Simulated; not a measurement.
# 1T-ZrS2 bilayer (AB) in a perpendicular field, part 2 of 3

Aim: how the 1T-ZrS2 bilayer (AB) screens a field along its normal, and what the field does to its bands. A positive field points along +c.

Plane-wave DFT, PBE-D3(BJ), built-in PAW.

So far. Step 2 (Relaxing the slab): The lattice constant a goes from 3.680 to 3.646 Å.

## (3) Atoms held, field 0, start network

A sawtooth potential applies the field, turning back in the middle of the vacuum. With the dipole correction the typed value is the field outside the slab. The induced dipole is small, so the SCF threshold is tight.

The cell differs from the one that the last finished run ended in (c 49.602 → 26.810 Å).

input.yaml

```yaml
crystal:
  lattice:
    - [3.6456615827, 0.0, 0.0]
    - [-1.8228307914, 3.1572355443, 0.0]
    - [0.0, 0.0, 26.8101590369]
  atoms:
    - { symbol: S, position: [0.6666666667, 0.3333333333, 0.3356936446] }
    - { symbol: Zr, position: [0.0, 0.0, 0.3901300275] }
    - { symbol: S, position: [0.3333333333, 0.6666666667, 0.4444185396] }
    - { symbol: S, position: [0.0, 0.0, 0.5555814604] }
    - { symbol: Zr, position: [0.3333333333, 0.6666666667, 0.6098699725] }
    - { symbol: S, position: [0.6666666667, 0.3333333333, 0.6643063554] }
kpoints:
  mp_grid: { grid: [18, 18, 1] }
  band_path:
    path: [[0, 0, 0], [0.5, 0, 0], [0.33333333, 0.33333333, 0], [0, 0, 0]]
    npoints: 16
hamiltonian:
  xc: pbe
  dispersion: d3bj
scf:
  occupations: { method: fermi_dirac, width: 0.02585 }
  convergence: { dr2_threshold: 1.0e-10 }
efield:
  axis: 3
  dipole_correction: true
  ramp_position: 0.97
  ramp_width: 0.06
  amplitude: 0
output:
  dos: { projected: true, e_range: [-6, 5] }
  write_potential: true
  write_density: true
  volumetric_format: npy
  elf: true
```

The run is started by

```console
$ dft run input.yaml --threads 4 --pin off --max-ram 8192MiB --backend cpu --events-out ev --progress --plain --runs-dir out
```

Numbers of over 12 decimals in the logs are rounded to 6 here.

The program printed:

```text
[...]
Crystal: 6 atoms, lattice volume = 308.591 Å³
Basis set: ecut = 420 eV, 5933 PW (Γ)
Bands: 30, of which v1, the nominal top of the filled ones, is band 24 counted from 1 (23 counted from 0)
Symmetry: 6 space group operations
k-points: 37 of 324 (time reversal used)
[...]
SCF iter   1: F=—  HF=-11986.996936 eV  |F-HF|=—  |Δ(HF+E_count)|=         —  Δρ=1.02e-3  dr2=1.23e-2  ethr=1.77e-3  p=0.000 e·Å  D=9.30e-14 V/Å  ΔV_dip=-0.00 eV  dr2_dipole=5.05e-9  V_vac-E_F(+/−)=5.78/5.78 eV  ⟨swp⟩=7.0  Hψ=5473  notcnv=0
efield: sawtooth ramp at fractional position 0.9700 (set: `efield.ramp_position`, or a place that a band, a saddle search or an elastic batch's reference lends), width 0.0600; the density the first Hamiltonian is built on has a dipole p = 0.000 e·Å; the dipole correction subtracts the counter field D = 9.30e-14 V/Å, which shifts the + side's vacuum level by -0.00 eV against the − side's; the planar-averaged density in the ramp window peaks in size at 9.5e-6 e/Å³
[...]
SCF iter   2: F=—  HF=-11986.997241 eV  |F-HF|=—  |Δ(HF+E_count)|=   3.05e-4  Δρ=6.43e-4  dr2=2.75e-3  ethr=2.57e-5  p=0.000 e·Å  D=9.21e-6 V/Å  ΔV_dip=-0.00 eV  dr2_dipole=7.82e-9  V_vac-E_F(+/−)=5.87/5.87 eV  ⟨swp⟩=2.3  Hψ=2170  notcnv=0  defer=63
[...]
SCF iter  11: F=-11986.997862 eV  HF=-11986.997862 eV  |F-HF|=1.04e-10  |Δ(HF+E_count)|=  2.00e-11  Δρ=8.98e-8  dr2=9.59e-11  ethr=1.00e-12  p=-0.000 e·Å  D=-7.96e-7 V/Å  ΔV_dip=0.00 eV  dr2_dipole=2.55e-11  V_vac-E_F(+/−)=5.93/5.93 eV  ⟨swp⟩=7.4  Hψ=3806  notcnv=0
SCF 1 converged in 11 iterations: F = -11986.997862 eV  dr2 = 9.59e-11
[...]
NSCF: frozen V_eff on 49 k-points
efield: sawtooth ramp at fractional position 0.9700 (kept from the solve that this one continues, or follows in the run), width 0.0600; the density the first Hamiltonian is built on has a dipole p = -0.000 e·Å; the dipole correction subtracts the counter field D = -7.96e-7 V/Å, which shifts the + side's vacuum level by +0.00 eV against the − side's; the planar-averaged density in the ramp window peaks in size at 2.8e-7 e/Å³
[...]
SCF converged after 11 iterations
Free energy (F): -11986.997862 eV
[...]
Internal energy: -11986.997862 eV  (E = F + TS)
E sigma→0 (E₀):  -11986.997862 eV
Fermi energy:    -0.033886 eV
Dipole field:    D = 0.000005 V/Å  (p = 0.000008 e·Å, saw-weighted, corrected)
Work function:   Φ+ = 5.9273 eV   Φ− = 5.9275 eV
Levels:          The Fermi level and band energies are counted from a zero that moves with the ramp; work functions are not
[...]
--- Band table (eV; the first three rows and the last of 37) ---
  k-point 0: bands = [... 20 lower, -0.5678, -0.5678, -0.4888, -0.4888, 1.1607, 1.1607, 1.1746, 1.1746, ... 2 higher]
  k-point 1: bands = [... 20 lower, -0.7529, -0.7146, -0.6695, -0.5869, 1.1998, 1.2268, 1.2746, 1.3019, ... 2 higher]
  k-point 2: bands = [... 20 lower, -1.2311, -0.8988, -0.8106, -0.7217, 1.2062, 1.2686, 1.5533, 1.5929, ... 2 higher]
  k-point 36: bands = [... 20 lower, -2.3672, -2.3500, -1.9119, -1.9119, 1.9237, 1.9237, 2.5793, 2.6658, ... 2 higher]
```

Wall time 30 s (4 threads of Intel Xeon at 2.50GHz (Skylake/Cascade Lake), shared host); peak memory 0.81 GiB.

The column dr2 measures how far the density is from self-consistency, as an energy; F and HF (Harris–Foulkes) agree once it is small.

This step gave:

```yaml
dipole_along_the_normal: 7.96e-6 e·Å
gap_along_the_path: 0.9325 eV
smallest_direct_gap_along_the_path: 1.649 eV
ionisation_energy_upper_face: 6.382 eV
electron_affinity_upper_face: 5.450 eV
gap_the_smaller_of_path_and_mesh: 0.9325 eV
```

Running mean over a fixed 2.5 Å (it still follows the layers) of the planar mean; the ramp of the sawtooth is left out. The electron's electrostatic potential energy less the Fermi level by z:

```tsv
z (Å)	electron's electrostatic potential energy less the Fermi level (eV)
4	5.93
5	5.93
6	5.91
7	5.44
8	1.81
9	-3.61
10	-8.54
11	-8.46
12	-3.09
13	1.47
14	0.906
15	-4.44
16	-8.63
17	-8.25
18	-2.30
19	2.68
20	5.66
21	5.92
22	5.93
23	5.93
```

The density of states has structure finer than the step of the table below, so its rows give means over 0.2 eV, whole bins alone (the curve runs from -6 to 1.86 eV). Peaks (eV: height): -3.79: 11.9, -3.66: 22.2, -3.35: 13.4, -3.02: 16.6, -2.88: 17.2, -2.44: 14.7, -1.53: 10.4.

Density of states against energy, zero at the Fermi level of the run, which the smearing sets inside the gap; means over each step:

energy (eV), density of states (states/eV a cell) and a bar:
```
     -5.0        0.0 
     -4.8        0.9 ##
     -4.6        2.4 ######
     -4.4        3.4 #########
     -4.2        5.5 ##############
     -4.0        3.9 ##########
     -3.8        7.4 ###################
     -3.6        9.7 #########################
     -3.4        6.4 #################
     -3.2        4.0 ##########
     -3.0       11.5 ##############################
     -2.8       10.2 ###########################
     -2.6        4.8 #############
     -2.4        8.8 #######################
     -2.2        4.5 ############
     -2.0        4.3 ###########
     -1.8        5.4 ##############
     -1.6        7.7 ####################
     -1.4        6.9 ##################
     -1.2        4.2 ###########
     -1.0        3.7 ##########
     -0.8        2.0 #####
     -0.6        1.6 ####
     -0.4        0.0 
     -0.2        0.0 
      0.0        0.0 
      0.2        0.0 
      0.4        0.0 
      0.6        1.1 ###
      0.8        2.0 #####
      1.0        2.9 ########
      1.2        4.4 ############
      1.4        5.2 ##############
      1.6        4.0 ##########
```

Projected DOS per atom over height of the atomic layer and energy from the Fermi level. Layers: S Zr S S Zr S from below.

Ten even steps from '0' (0.00 states/eV) to '9' (1.91 states/eV), each cell a mean:
```
070070
191191
050050
010010
000000
000000
000000
303303
505505
818818
515515
535535
845548
889988
534435
868868
335533
223322
011110
000000
000000
000000
```
Columns: height of the atomic layer (Å) from 9 to 17.8 (not evenly spaced); rows upwards: energy from the Fermi level (eV) from -5.96 to 1.78.

Electronic bands along the path, in eV, zero at the Fermi level of the run, which the smearing sets inside the gap:

```tsv
point	band 21	band 22	band 23	band 24	band 25	band 26	band 27	band 28
Γ	-0.53	-0.53	-0.45	-0.45	1.19	1.19	1.21	1.21
halfway	-1.40	-1.29	-1.03	-0.89	0.90	1.11	2.36	2.41
M	-1.75	-1.57	-1.49	-1.35	0.48	0.77	2.97	2.97
halfway	-2.23	-2.22	-1.91	-1.54	1.21	1.46	2.84	2.91
K	-2.33	-2.32	-1.88	-1.88	1.96	1.96	2.61	2.70
halfway	-2.10	-1.96	-1.01	-0.97	1.56	1.63	1.79	2.02
Γ	-0.53	-0.53	-0.45	-0.45	1.19	1.19	1.21	1.21
```

Electrostatic potential energy in the ca plane at fractional y = 0.000, with atoms of Zr and S within 0.2 Å of it. With pseudopotentials it is smooth inside the atoms' cores, unlike the true potential.

Ten even steps from '0' (-38 eV) to '9' (6 eV), each cell a mean:
```
99999999999999999999861000168999985010379999
99999999999999999999874101478999997422688899
99999999999999999999887655788999999877888888
99999999999999999999888888888899999998876778
99999999999999999998888888888899999998766677
99999999999999999998888888888899999998876678
99999999999999999999888767888999999988877788
99999999999999999999886323688999998645788889
99999999999999999999873000268999996100488999
99999999999999999999861000168999984021279999
```
Columns run along c (16.0 Å, from fractional 0.06 to 0.66 of the cell; values clipped at the 3rd and 97th percentile), rows up along a (3.6 Å). Atoms in or near the plane, at fractional coordinates: Zr at (0.39, 0.00), S at (0.56, 0.00).

Valence density in the ca plane at fractional y = 0.000, with atoms of Zr and S within 0.2 Å of it. It is the smooth field of the valence electrons, not physical close to the nuclei.

Ten steps, logarithmic in the rise over the least value, from '0' (0.0 e/Å³) to '9' (3.9 e/Å³), each cell a mean:
```
00000000000000000011248999842111246766753221
00000000000000000012346898643211135677653222
00000000000000000123444565444321123555543333
00000000000000000134444333444432112334344445
00000000000000001234554333455432111222345555
00000000000000000234554333445432111233344555
00000000000000000123444444444321113444444444
00000000000000000122345777543221124666543333
00000000000000000012247999742211246777653222
00000000000000000011248999852111246746754221
```
Columns run along c (16.0 Å, from fractional 0.06 to 0.66 of the cell), rows up along a (3.6 Å). Atoms in or near the plane, at fractional coordinates: Zr at (0.39, 0.00), S at (0.56, 0.00).

ELF in the ca plane at fractional y = 0.000, with atoms of Zr and S within 0.2 Å of it. It is the smooth field of the valence electrons, not physical close to the nuclei.

Ten even steps from '0' (0.00) to '9' (0.90), each cell a mean:
```
00000000000000000000017847710000389724885200
00000000000000000012214788412210169989863112
00000000000000001246642232246641037898631125
00000000000000012578875212578862002454211137
00000000000000013678887423788874000111011237
00000000000000013578886313688873001232111137
00000000000000001367763111367751015787421136
00000000000000000134422565224420058999852123
00000000000000000001115878611100289867874111
00000000000000000000017616720000399602885200
```
Columns run along c (16.0 Å, from fractional 0.06 to 0.66 of the cell), rows up along a (3.6 Å). Atoms in or near the plane, at fractional coordinates: Zr at (0.39, 0.00), S at (0.56, 0.00).

The gap is 0.93 eV, with the valence edge 6.38 eV and the conduction edge 5.45 eV under the upper vacuum level.

## (4) Single point, field 0.05 V/Å

Changes to input.yaml since step 3:

```diff
@@ -28,5 +28,4 @@
   ramp_width: 0.06
-  amplitude: 0
+  amplitude: 0.05
 output:
-  dos: { projected: true, e_range: [-6, 5] }
   write_potential: true
@@ -34,2 +33 @@
   volumetric_format: npy
-  elf: true
```

The program printed:

```text
[...]
Crystal: 6 atoms, lattice volume = 308.591 Å³
Basis set: ecut = 420 eV, 5933 PW (Γ)
Bands: 30, of which v1, the nominal top of the filled ones, is band 24 counted from 1 (23 counted from 0)
Symmetry: 6 space group operations
k-points: 37 of 324 (time reversal used)
[...]
k-point 0: bands = [... 20 lower, -0.5762, -0.5762, -0.4805, -0.4805, 1.1399, 1.1399, 1.1952, 1.1952, ... 2 higher]
  k-point 1: bands = [... 20 lower, -0.7617, -0.7040, -0.6776, -0.5790, 1.1833, 1.2432, 1.2581, 1.3182, ... 2 higher]
  k-point 2: bands = [... 20 lower, -1.2259, -0.9065, -0.8031, -0.7208, 1.1963, 1.2784, 1.5397, 1.6063, ... 2 higher]
  k-point 36: bands = [... 20 lower, -2.3927, -2.3247, -1.9230, -1.8995, 1.8975, 1.9497, 2.5739, 2.6401, ... 2 higher]
[key lines of the parts left out:]
SCF converged after 13 iterations
Free energy (F): -11986.998623 eV
Fermi energy:    -0.031333 eV
Dipole field:    D = 0.017844 V/Å  (p = 0.030431 e·Å, saw-weighted, corrected)
```

The job ended after 32 s (4 threads; peak memory 0.79 GiB; 2 min of CPU time).

The dipole is 0.0304 e·Å, and the gap 0.922 eV.

## (5) Single point, field -0.05 V/Å

Changes to input.yaml since step 4:

```diff
@@ -28,3 +28,3 @@
   ramp_width: 0.06
-  amplitude: 0.05
+  amplitude: -0.05
 output:
```

The program printed:

```text
[...]
Crystal: 6 atoms, lattice volume = 308.591 Å³
Basis set: ecut = 420 eV, 5933 PW (Γ)
Bands: 30, of which v1, the nominal top of the filled ones, is band 24 counted from 1 (23 counted from 0)
Symmetry: 6 space group operations
k-points: 37 of 324 (time reversal used)
[...]
k-point 0: bands = [... 20 lower, -0.5762, -0.5762, -0.4805, -0.4805, 1.1399, 1.1399, 1.1952, 1.1952, ... 2 higher]
  k-point 1: bands = [... 20 lower, -0.7617, -0.7040, -0.6776, -0.5790, 1.1833, 1.2432, 1.2581, 1.3182, ... 2 higher]
  k-point 2: bands = [... 20 lower, -1.2259, -0.9065, -0.8031, -0.7208, 1.1963, 1.2784, 1.5397, 1.6063, ... 2 higher]
  k-point 36: bands = [... 20 lower, -2.3927, -2.3247, -1.9230, -1.8995, 1.8975, 1.9496, 2.5739, 2.6401, ... 2 higher]
[key lines of the parts left out:]
SCF converged after 13 iterations
Free energy (F): -11986.998623 eV
Fermi energy:    -0.031333 eV
Dipole field:    D = -0.017845 V/Å  (p = -0.030433 e·Å, saw-weighted, corrected)
```

It took 32 s on 4 threads; peak memory 0.8 GiB.

The dipole is -0.0304 e·Å, and the gap 0.922 eV.

## (6) Single point, field 0.1 V/Å

Changes to input.yaml since step 5:

```diff
@@ -26,5 +26,5 @@
   dipole_correction: true
-  ramp_position: 0.97
-  ramp_width: 0.06
-  amplitude: -0.05
+  ramp_position: 0.9534
+  ramp_width: 0.0932
+  amplitude: 0.1
 output:
```

The program printed:

```text
[...]
Crystal: 6 atoms, lattice volume = 308.591 Å³
Basis set: ecut = 420 eV, 5933 PW (Γ)
Bands: 30, of which v1, the nominal top of the filled ones, is band 24 counted from 1 (23 counted from 0)
Symmetry: 6 space group operations
k-points: 37 of 324 (time reversal used)
[...]
k-point 0: bands = [... 20 lower, -0.5954, -0.5954, -0.4618, -0.4618, 1.1135, 1.1135, 1.2213, 1.2213, ... 2 higher]
  k-point 1: bands = [... 20 lower, -0.7763, -0.6964, -0.6835, -0.5606, 1.1579, 1.2328, 1.2682, 1.3432, ... 2 higher]
  k-point 2: bands = [... 20 lower, -1.2123, -0.9246, -0.7854, -0.7179, 1.1752, 1.2990, 1.5157, 1.6299, ... 2 higher]
  k-point 36: bands = [... 20 lower, -2.4253, -2.2926, -1.9325, -1.8858, 1.8711, 1.9753, 2.5597, 2.6144, ... 2 higher]
[key lines of the parts left out:]
SCF converged after 14 iterations
Free energy (F): -11987.000905 eV
Fermi energy:    -0.025913 eV
Dipole field:    D = 0.035685 V/Å  (p = 0.060857 e·Å, saw-weighted, corrected)
```

Elapsed: 32 s, on 4 threads; peak memory 0.79 GiB.

The dipole is 0.0609 e·Å, and the gap 0.896 eV.

## (7) Atoms held, field -0.1 V/Å

Changes to input.yaml since step 6:

```diff
@@ -28,3 +28,3 @@
   ramp_width: 0.0932
-  amplitude: 0.1
+  amplitude: -0.1
 output:
```

The program printed:

```text
[...]
Crystal: 6 atoms, lattice volume = 308.591 Å³
Basis set: ecut = 420 eV, 5933 PW (Γ)
Bands: 30, of which v1, the nominal top of the filled ones, is band 24 counted from 1 (23 counted from 0)
Symmetry: 6 space group operations
k-points: 37 of 324 (time reversal used)
[...]
k-point 0: bands = [... 20 lower, -0.5954, -0.5954, -0.4618, -0.4618, 1.1135, 1.1135, 1.2213, 1.2213, ... 2 higher]
  k-point 1: bands = [... 20 lower, -0.7763, -0.6964, -0.6835, -0.5606, 1.1579, 1.2328, 1.2682, 1.3432, ... 2 higher]
  k-point 2: bands = [... 20 lower, -1.2123, -0.9246, -0.7854, -0.7179, 1.1752, 1.2990, 1.5157, 1.6299, ... 2 higher]
  k-point 36: bands = [... 20 lower, -2.4253, -2.2926, -1.9326, -1.8858, 1.8711, 1.9753, 2.5597, 2.6144, ... 2 higher]
[key lines of the parts left out:]
SCF converged after 13 iterations
Free energy (F): -11987.000905 eV
Fermi energy:    -0.025917 eV
Dipole field:    D = -0.035692 V/Å  (p = -0.060868 e·Å, saw-weighted, corrected)
```

It took 31 s on 4 threads; peak memory 0.79 GiB; 2 min of CPU time.

The dipole is -0.0609 e·Å, and the gap 0.896 eV.

## (8) Single point, field 0.2 V/Å

Changes to input.yaml since step 7:

```diff
@@ -28,3 +28,3 @@
   ramp_width: 0.0932
-  amplitude: -0.1
+  amplitude: 0.2
 output:
```

The program printed:

```text
[...]
Crystal: 6 atoms, lattice volume = 308.591 Å³
Basis set: ecut = 420 eV, 5933 PW (Γ)
Bands: 30, of which v1, the nominal top of the filled ones, is band 24 counted from 1 (23 counted from 0)
Symmetry: 6 space group operations
k-points: 37 of 324 (time reversal used)
[...]
k-point 0: bands = [... 20 lower, -0.6442, -0.6442, -0.4148, -0.4148, 1.0596, 1.0596, 1.2735, 1.2735, ... 2 higher]
  k-point 1: bands = [... 20 lower, -0.7954, -0.7446, -0.6365, -0.5141, 1.1046, 1.1795, 1.3198, 1.3948, ... 2 higher]
  k-point 2: bands = [... 20 lower, -1.1727, -0.9721, -0.7396, -0.7068, 1.1251, 1.3474, 1.4633, 1.6807, ... 2 higher]
  k-point 36: bands = [... 20 lower, -2.4915, -2.2281, -1.9470, -1.8552, 1.8180, 2.0257, 2.5175, 2.5632, ... 2 higher]
[key lines of the parts left out:]
SCF converged after 14 iterations
Free energy (F): -11987.010036 eV
Fermi energy:    -0.015835 eV
Dipole field:    D = 0.071394 V/Å  (p = 0.121754 e·Å, saw-weighted, corrected)
```

Elapsed: 32 s, on 4 threads; peak memory 0.79 GiB; 2 min of CPU time.

The dipole is 0.122 e·Å, and the gap 0.822 eV.

## (9) Single point, field -0.2 V/Å

Changes to input.yaml since step 8:

```diff
@@ -28,3 +28,3 @@
   ramp_width: 0.0932
-  amplitude: 0.2
+  amplitude: -0.2
 output:
```

The program printed:

```text
[...]
Crystal: 6 atoms, lattice volume = 308.591 Å³
Basis set: ecut = 420 eV, 5933 PW (Γ)
Bands: 30, of which v1, the nominal top of the filled ones, is band 24 counted from 1 (23 counted from 0)
Symmetry: 6 space group operations
k-points: 37 of 324 (time reversal used)
[...]
k-point 0: bands = [... 20 lower, -0.6442, -0.6442, -0.4148, -0.4148, 1.0596, 1.0596, 1.2735, 1.2735, ... 2 higher]
  k-point 1: bands = [... 20 lower, -0.7954, -0.7446, -0.6365, -0.5141, 1.1046, 1.1795, 1.3198, 1.3948, ... 2 higher]
  k-point 2: bands = [... 20 lower, -1.1727, -0.9721, -0.7396, -0.7068, 1.1251, 1.3474, 1.4633, 1.6807, ... 2 higher]
  k-point 36: bands = [... 20 lower, -2.4915, -2.2281, -1.9470, -1.8552, 1.8180, 2.0257, 2.5175, 2.5632, ... 2 higher]
[key lines of the parts left out:]
SCF converged after 14 iterations
Free energy (F): -11987.010036 eV
Fermi energy:    -0.015835 eV
Dipole field:    D = -0.071395 V/Å  (p = -0.121755 e·Å, saw-weighted, corrected)
```

Wall time 33 s (4 threads); peak memory 0.8 GiB.

The dipole is -0.122 e·Å, and the gap 0.822 eV.

## (10) Atoms held, field 0.3 V/Å

Changes to input.yaml since step 9:

```diff
@@ -26,5 +26,5 @@
   dipole_correction: true
-  ramp_position: 0.9534
-  ramp_width: 0.0932
-  amplitude: -0.2
+  ramp_position: 0.9507
+  ramp_width: 0.0986
+  amplitude: 0.3
 output:
```

The program printed:

```text
[...]
Crystal: 6 atoms, lattice volume = 308.591 Å³
Basis set: ecut = 420 eV, 5933 PW (Γ)
Bands: 30, of which v1, the nominal top of the filled ones, is band 24 counted from 1 (23 counted from 0)
Symmetry: 6 space group operations
k-points: 37 of 324 (time reversal used)
[...]
k-point 0: bands = [... 20 lower, -0.6968, -0.6968, -0.3652, -0.3652, 1.0054, 1.0054, 1.3250, 1.3250, ... 2 higher]
  k-point 1: bands = [... 20 lower, -0.7971, -0.7952, -0.5876, -0.4647, 1.0506, 1.1255, 1.3711, 1.4461, ... 2 higher]
  k-point 2: bands = [... 20 lower, -1.1273, -1.0242, -0.6904, -0.6892, 1.0722, 1.3974, 1.4095, 1.7317, ... 2 higher]
  k-point 36: bands = [... 20 lower, -2.5581, -2.1643, -1.9547, -1.8213, 1.7644, 2.0742, 2.4677, 2.5127, ... 2 higher]
[key lines of the parts left out:]
SCF converged after 14 iterations
Free energy (F): -11987.025259 eV
Fermi energy:    -0.009621 eV
Dipole field:    D = 0.107140 V/Å  (p = 0.182714 e·Å, saw-weighted, corrected)
```

It took 38 s on 4 threads; peak memory 0.79 GiB; 2.1 min of CPU time.

The dipole is 0.183 e·Å, and the gap 0.736 eV.

(Part 2 of 3 ends here.)

[Logs are printed without paths, hosts, clocks, repeated set-up lines and the standing remarks that a program may print on its own settings, such as how far it seeks lower states.]

[Hosts, paths, dates, database ids (printed as entryN), source tags and the programs' standing remarks are cut or masked in the printed files.]

[Maps of the electrostatic potential energy from the program leave out the sawtooth potential of an applied field or a dipole correction, so their vacuum need not be flat; planar profiles and work functions include it.]
